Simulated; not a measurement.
# Offsets and T(E) for GaN/MgO, part 3 of 6

Wanted: offsets, T(E) and decay with thickness for GaN/MgO. The lead is GaN rock salt(001) and the layer set into it MgO rock salt(001), on a common net of side 3.019 Å (+0.0 % and +0.5 % against typed lattice constants near PBE's). Layer spacings come from each crystal relaxed along the normal on that net, and the joins take the mean spacing. The first steps treat the bulk crystals alone.

PBE DFT, plane waves, PAW files (the session's first sound run).

So far. Step 5 (The bulk crystal and its band edges, strain -0.0001 …): The searched edges give 0.399 eV, against 0.410 eV on the mesh.

### 6. Transmission through the layer, stack GaN 8 / MgO 1, barrier thickness 2.13 Å

This step: PBE DFT, plane waves, PAW files; ballistic transmission by layer matching, the first crystal as both leads.

System of this step: GaN (8) / MgO (1). The cell holds 18 atoms: 8 N, 8 Ga, 1 O and 1 Mg. Cell: a = 3.019 Å, b = 3.019 Å, c = 19.306 Å, α = 85.5°, β = 85.5°, γ = 90.0°. Regions: 0: GaN, 16 atoms (8 N and 8 Ga); 1: MgO, 2 atoms (1 O and 1 Mg). The structure's axis is c.

The layer is set into the first crystal, whose middle serves as both leads. T(E) is solved over a window about the lead's gap, at the wavevectors (0, 0) and (0.1745, 0.1745).

Input file input.yaml:

```yaml
crystal:
  lattice:
    - [3.019, 0.0, 0.0]
    - [0.0, 3.019, 0.0]
    - [1.5095, 1.5095, 19.1876030489]
  atoms:
    - { symbol: "N", position: [0.0, 0.0, 0.0] }
    - { symbol: Ga, position: [0.5, 0.5, 0.0] }
    - { symbol: "N", position: [0.4444104186, 0.4444104186, 0.1111791629] }
    - { symbol: Ga, position: [-0.0555895814, -0.0555895814, 0.1111791629] }
    - { symbol: "N", position: [-0.1111791629, -0.1111791629, 0.2223583257] }
    - { symbol: Ga, position: [0.3888208371, 0.3888208371, 0.2223583257] }
    - { symbol: "N", position: [0.3332312557, 0.3332312557, 0.3335374886] }
    - { symbol: Ga, position: [-0.1667687443, -0.1667687443, 0.3335374886] }
    - { symbol: "N", position: [-0.2223583257, -0.2223583257, 0.4447166515] }
    - { symbol: Ga, position: [0.2776416743, 0.2776416743, 0.4447166515] }
    - { symbol: "N", position: [0.2220520928, 0.2220520928, 0.5558958144] }
    - { symbol: Ga, position: [-0.2779479072, -0.2779479072, 0.5558958144] }
    - { symbol: "N", position: [-0.3335374886, -0.3335374886, 0.6670749772] }
    - { symbol: Ga, position: [0.1664625114, 0.1664625114, 0.6670749772] }
    - { symbol: "N", position: [0.1108729299, 0.1108729299, 0.7782541401] }
    - { symbol: Ga, position: [-0.3891270701, -0.3891270701, 0.7782541401] }
    - { symbol: O, position: [-0.444563535, -0.444563535, 0.8891270701] }
    - { symbol: Mg, position: [0.055436465, 0.055436465, 0.8891270701] }
kpoints:
  mp_grid: { grid: [8, 8, 1] }
scf:
  occupations: { method: fermi_dirac, width: 0.02585 }
  max_iter: 120
hamiltonian:
  xc: pbe
output:
  eigenvalues: true
  transmission:
    leads: [[6, 8]]
    kpoints: [[0.0, 0.0], [0.1745, 0.1745]]
    e_range: [-1.7, 2.2]
    de: 0.05
  write_potential: true
  write_density: true
  volumetric_format: npy
```

Command:

```console
$ dft run input.yaml --threads 4 --pin off --max-ram 10240MiB --backend cpu --events-out ev --progress --plain --runs-dir out
```

Numbers of over 12 decimals in the logs are rounded to 6 here.

The log of the run:

```text
Warning: crystal.symmetry: narrowed to the stabiliser of the k-point mesh — unitary ops 16 → 4; excluded 12 operations that carry a point of the 8×8×1 mesh (shift [0, 0, 0]) off the mesh (the run samples exactly the mesh kpoints.mp_grid names, as under crystal.symmetry.detect: false, and its converged state has the mesh's symmetry, not the crystal's; ε∞, the Born charges and the force constants of a linear response (`dielectric:` by the response, `phonons.method: dfpt`) are averaged over those of the crystal's operations that the state keeps within a tolerance, where `mesh_tensors`, `unaveraged_element` or `gamma_mean_max_change_ev_ang2` stands beside them; [rest of the remark cut]
[...]
Crystal: 18 atoms, lattice volume = 174.883 Å³
Basis set: ecut = 420 eV, 3333 PW (Γ)
Bands: 98, of which v1, the nominal top of the filled ones, is band 80 counted from 1 (79 counted from 0)
Symmetry: 4 space group operations
k-points: 21 of 64
[...]
SCF iter   1: F=—  HF=-35829.578009 eV  |F-HF|=—  |Δ(HF+E_count)|=         —  Δρ=2.45e-3  dr2=7.32e-3  ethr=1.77e-3  ⟨swp⟩=7.4  Hψ=8423  notcnv=0  defer=59
[...]
SCF iter   7: F=-35829.578300 eV  HF=-35829.578300 eV  |F-HF|=1.64e-8  |Δ(HF+E_count)|=   1.61e-7  Δρ=4.29e-6  dr2=3.62e-8  ethr=6.25e-11  ⟨swp⟩=12.9  Hψ=7754  notcnv=0
SCF 1 converged in 7 iterations: F = -35829.578300 eV  dr2 = 3.62e-8
[...]
transmission: 7 of 48 steps passed
transmission: 11 of 48 steps passed
[...]
transmission: 48 of 48 steps passed
SCF converged after 7 iterations
Free energy (F): -35829.578300 eV
[...]
Internal energy: -35829.578245 eV  (E = F + TS)
E sigma→0 (E₀):  -35829.578272 eV
Entropy (-TS):   -0.000055 eV (-0.003 meV/atom)
Fermi energy:    12.537846 eV
[...]
--- Band table (eV; the first three rows and the last of 21) ---
  k-point 0: bands = [... 76 lower, 11.5847, 11.7256, 11.8310, 11.8310, 13.0358, 13.4924, 14.1775, 14.7828, ... 14 higher]
  k-point 1: bands = [... 76 lower, 11.7290, 11.8337, 11.8754, 11.9535, 14.0219, 14.4261, 15.1406, 15.4606, ... 14 higher]
  k-point 2: bands = [... 76 lower, 11.8621, 11.9204, 12.0636, 12.2263, 15.5329, 15.8398, 16.4254, 16.7157, ... 14 higher]
  k-point 20: bands = [... 76 lower, 9.2795, 9.3730, 9.4959, 9.6681, 12.6763, 13.2719, 13.7666, 14.3895, ... 14 higher]
--- Transmission ---
  basis      : 81 plane waves across, 24 finite elements along
  points     : 2, as listed
  energies   : 79 from -1.700000 to 2.200000 eV about the Fermi level, 0.050000 eV apart; the leads are filled to 0.000000 eV, and channels, transmission and decay are at 0.000000 eV
  crystal 0  : N1Ga1, at the sites [6, 8], period 2.1333 Å, over 17.07 Å; its Hamiltonian steps by up to 2.4 meV
    offset         : up to 0.0000 Å between an atom of the period and one for which it stands
    channels       : 0.000000e0 a spin
    conductance    : none, the energies end too early or step too widely for 300 K: set another output.transmission.e_range or a lower de, or, where they end at an eighth of basis.ecutwfc, a higher one
    slowest decay  : 0.1325 /Å at (0.1745, 0.1745)
  junction   : crystal 0 to crystal 0, 8.16 to 25.22 Å
    transmission   : 0.000000e0 a spin
[...]
```

Wall time 3.5 s (4 threads of AMD EPYC 9R45, shared host); peak memory 0.91 GiB.

This step gave:

- free energy: -35829.5783 eV
- Fermi energy: 12.54 eV
- potential step in the lower lead: 2.4 meV
- slowest decay in the lead, at its filling level: 0.1325 Å⁻¹

One spin. The transmission, mean over the listed wavevectors by energy, zero at the Fermi level:

```
energy (eV)  transmission, mean over the listed wavevectors
      -1.70                                            1.20
      -1.55                                           0.974
      -1.45                                           0.769
      -1.30                                           0.631
      -1.25                                           0.644
      -1.15                                           0.630
      -1.05                                           0.591
      -0.90                                           0.496
      -0.75                                           0.331
      -0.60                                           0.119
      -0.50                                           0.100
      -0.35                                          0.0642
      -0.20                                          0.0184
      -0.10                                               0
       0.00                                               0
       0.05                                               0
       0.20                                               0
       0.30                                         0.00148
       0.45                                         0.00744
       0.60                                          0.0165
       0.70                                          0.0254
       0.85                                          0.0456
       1.00                                          0.0811
       1.10                                           0.121
       1.25                                           0.225
       1.40                                           0.407
       1.50                                           0.499
       1.55                                           0.486
       1.65                                           0.343
       1.80                                           0.398
       1.95                                           0.492
       2.05                                           0.510
       2.20                                           0.518
```

Lower lead, k parallel (0, 0); values up to 1.5 1/Å, a degenerate pair printed once or twice; energies at which all values exceed this have no row. Table of Im kz of the slowest decaying states by energy, zero at the Fermi level:

```
energy (eV)  decay 1 (Å⁻¹)  decay 2 (Å⁻¹)  decay 3 (Å⁻¹)  decay 4 (Å⁻¹)
     -1.600          0.490           1.50              -              -
     -1.400          0.459           1.48           1.48              -
     -1.200          0.427           1.47              -              -
     -1.000          0.394           1.46              -              -
     -0.800          0.359           1.44              -              -
     -0.600         0.0474          0.118          0.118          0.321
     -0.400          0.102           0.28          0.282          0.282
     -0.200          0.130          0.232          0.377          0.377
      0.000          0.147          0.173          0.450          0.450
      0.200         0.0778          0.157          0.510          0.510
      0.400          0.162          0.562           1.35              -
      0.600          0.162          0.609          0.609           1.34
      0.800          0.157          0.651          0.651           1.32
      1.000          0.148          0.691          0.691           1.30
      1.200          0.133          0.729           1.28           1.46
      1.400          0.110          0.765          0.765           1.25
      1.600         0.0736          0.801          0.801           1.23
      1.800          0.839          0.839           1.20           1.38
      2.000          0.879          0.879           1.17           1.36
      2.200          0.927          0.927           1.12           1.12
```

Lower lead, k parallel (0, 0). Table of Re kz of states that move upwards by energy, zero at the Fermi level:

```
energy (eV)  channel 1 (Å⁻¹)  channel 2 (Å⁻¹)  channel 3 (Å⁻¹)
      -1.70           -0.660           -0.660           -0.284
      -1.55           -0.602           -0.602           -0.255
      -1.45           -0.562           -0.562           -0.236
      -1.30           -0.500           -0.500           -0.206
      -1.15           -0.434           -0.434           -0.175
      -1.05           -0.386           -0.386           -0.153
      -0.90           -0.303           -0.303           -0.117
      -0.75           -0.195           -0.195          -0.0719
      -0.60                -                -                -
      -0.50                -                -                -
      -0.35                -                -                -
      -0.20                -                -                -
      -0.10                -                -                -
       0.00                -                -                -
       0.05                -                -                -
       0.20                -                -                -
       0.30            -1.40                -                -
       0.45            -1.32                -                -
       0.60            -1.27                -                -
       0.70            -1.24                -                -
       0.85            -1.21                -                -
       1.00            -1.18                -                -
       1.10            -1.16                -                -
       1.25            -1.13                -                -
       1.40            -1.11                -                -
       1.55            -1.08                -                -
       1.65            -1.07                -                -
       1.80            -1.04           0.0512                -
       1.95            -1.02           0.0974                -
       2.05            -1.01            0.120                -
       2.20           -0.991            0.150                -
```

Lower lead, k parallel (0.1745, 0.1745); values up to 1.5 1/Å, a degenerate pair printed once or twice; energies at which all values exceed this have no row. Im kz of the slowest decaying states against energy, zero at the Fermi level:

```
energy (eV)  decay 1 (Å⁻¹)  decay 2 (Å⁻¹)  decay 3 (Å⁻¹)  decay 4 (Å⁻¹)
     -1.600          0.105           1.34           1.35              -
     -1.400         0.0557           1.30           1.32              -
     -1.200          0.174           1.26           1.30              -
     -1.000          0.273           1.21           1.28              -
     -0.800          0.340           1.18           1.26              -
     -0.600          0.394           1.14           1.23           1.49
     -0.400          0.439           1.10           1.21           1.48
     -0.200          0.477           1.07           1.18           1.47
      0.000          0.133          0.511           1.03           1.16
      0.200          0.201          0.541          0.994           1.13
      0.400          0.250          0.569          0.957           1.11
      0.600          0.289          0.289          0.594          0.920
      0.800          0.323          0.616          0.882           1.05
      1.000          0.353          0.353          0.638          0.844
      1.200          0.380          0.380          0.658          0.804
      1.400          0.405          0.676          0.764          0.957
      1.600          0.429          0.694          0.722          0.923
      1.800          0.450          0.679          0.710          0.887
      2.000          0.471          0.471          0.634          0.726
      2.200          0.490          0.587          0.742          0.809
```

At the listed wavevectors the lead's channels close after -0.15 eV and open again at +0.30 eV (grid energies). At +0.50 eV, 0.2 eV over the upper of these grid energies, the mean transmission is 0.010, and at -0.35 eV it is 0.064. In the worse lead the potential repeats within 2.4 meV, which the program lets pass.

[end of part 3 of 6]

[Logs are printed without paths, hosts, clocks, repeated set-up lines and the standing remarks that a program may print on its own settings, such as how far it seeks lower states.]

[Hosts, paths, dates, database ids (printed as entryN), source tags and the programs' standing remarks are cut or masked in the printed files.]
